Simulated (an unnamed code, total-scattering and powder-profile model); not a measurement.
## Cell from a noisy scan: MgV2N

Simulated profile: kinematic lines, pseudo-Voigt shape with a Gaussian part from the instrument and a Lorentzian part 0.9λ/(D cos θ) + 4ε tan θ from the sample; no absorption or asymmetry.

Set-up: Cu Kα1+Kα2 X-rays, λ = 1.5406 Å (Kα1); 5° to 85° in steps of 0.02°; instrument width H² = U tan²θ + V tan θ + W with U = 0.0202, V = -0.00733, W = 0.00559 deg²; strongest peak 100000 counts, Poisson noise, background 0.5 % of it at low angle. The phase is pure MgV2N. A made-up structure: cell and coordinates come from a PBEsol relaxation of a made-up starting structure. Peaks picked from the smoothed scan:

```tsv
2θ (°)	height	FWHM (°)
12.869	89.2	0.175
35.634	16.8	0.224
36.243	4.3	0.183
39.274	19.6	0.227
40.859	100.0	0.237
44.567	1.6	0.245
48.999	5.9	0.263
54.051	15.1	0.285
63.984	13.2	0.323
65.699	3.3	0.374
72.251	8.3	0.367
75.423	1.0	0.397
77.706	7.5	0.402
78.748	6.8	0.366
84.497	1.4	0.434
```

Picked widths are read at half the prominence, so those of peaks with close neighbours or at the end of the range are artefacts. Each line has a Kα2 partner, which isn't picked apart here.

**Task.** Index the well-separated peaks and refine the cell.

On hexagonal axes (1/d² = 4(h² + hk + k²)/(3a²) + l²/c²) the peaks free of neighbours at other d are 12.869° = 002, 35.634° = 100, 36.243° = 101, 39.274° = 006, 40.859° = 103, 48.999° = 105, 54.051° = 106, 63.984° = 110, 72.251° = 109, 77.706° = 116, 78.748° = 203. Least squares on the picked positions gives a = 2.9079 Å, c = 13.7548 Å, r.m.s. 0.0063° in 2θ. The other picked peaks are weak, overlap or lie at the end of the range, and are left out of the fit. Where Kα1 and Kα2 aren't resolved the maximum lies above the Kα1 position, which biases the cell low.

The simulation used a = 2.9082 Å, c = 13.7572 Å in P6_3/mmc, with crystallites of 60 nm; 21 lines above 0.2 % of the strongest lie in the range and 15 maxima were picked. The fitted edges miss the true ones by up to 0.0024 Å.

In the true structure no condition holds for general hkl: the lattice is primitive. Further conditions: hhl: l=2n (conditions on zones mark glide planes, those on rows screw axes). Absences alone leave P31c, P-31c, P6_3mc, P-62c and P6_3/mmc; intensities must choose among them.

Run time: 39 s on 4 threads of Arm Neoverse V2, shared host (unnamed code, cell relaxation, PBEsol, spin-polarised, MgV2N, 8 atoms, k-mesh 10×10×2, cutoff 420 eV).

[Logs are printed without paths, hosts, clocks, repeated set-up lines and the standing remarks that a program may print on its own settings, such as how far it seeks lower states.]

[A formula made up here can match a known compound.]
